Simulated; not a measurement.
```cif
data_te2mo
_symmetry_space_group_name_H-M 'P 1'
_symmetry_Int_Tables_number 1
_cell_length_a 3.5004
_cell_length_b 3.5004
_cell_length_c 51.2854
_cell_angle_alpha 90.000
_cell_angle_beta 90.000
_cell_angle_gamma 120.000
_cell_volume 544.20
loop_
_atom_site_label
_atom_site_type_symbol
_atom_site_fract_x
_atom_site_fract_y
_atom_site_fract_z
_atom_site_occupancy
Te1 Te 0.33333 0.66667 0.39777 1
Mo2 Mo 0.00000 0.00000 0.43319 1
Te3 Te 0.33333 0.66667 0.46864 1
Te4 Te 0.00000 0.00000 0.53136 1
Mo5 Mo 0.33333 0.66667 0.56681 1
Te6 Te 0.00000 0.00000 0.60223 1
_calc_subject 'The 2H-MoTe2 bilayer (2H stacking) between two gates'
_calc_method 'plane-wave DFT, PBE-D3(BJ), built-in PAW (set soft_1); PAW set soft_1 (and 2 further levels or steps)'
_calc_program 'unnamed code'
_calc_settings_of_one_run 'cutoff 420 eV, 24×24×1 k-mesh, Fermi-Dirac occupations, smearing width 0.02585 eV, 2 layers, stack 2H-MoTe2 bilayer (2H stacking), gates two, opposite, displacement field 0, PAW set soft 1, distance from the layer to a gate 5 Å'
_calc_cost '9 runs, 14 min in all on 4 threads of Arm Neoverse V2, shared host (the runs of this entry)'
_calc_notes 'The program’s warnings: xc potential rough in thin density. Spin-orbit coupling is left out, which matters for the bands of elements this heavy.'
_calc_gap_with_uncharged_gates '0.832 eV'
_calc_electrostatic_distance_between_the_gates '7.95 Å'
_calc_geometric_distance_between_the_gates '20.5 Å'
_calc_gap_at_3p62_v_nm '0.807 eV'
```

[Logs are printed without paths, hosts, clocks, repeated set-up lines and the standing remarks that a program may print on its own settings, such as how far it seeks lower states.]

[Hosts, paths, dates, database ids (printed as entryN), source tags and the programs' standing remarks are cut or masked in the printed files.]

[Maps of the electrostatic potential energy from the program leave out the sawtooth potential of an applied field or a dipole correction, so their vacuum need not be flat; planar profiles and work functions include it.]
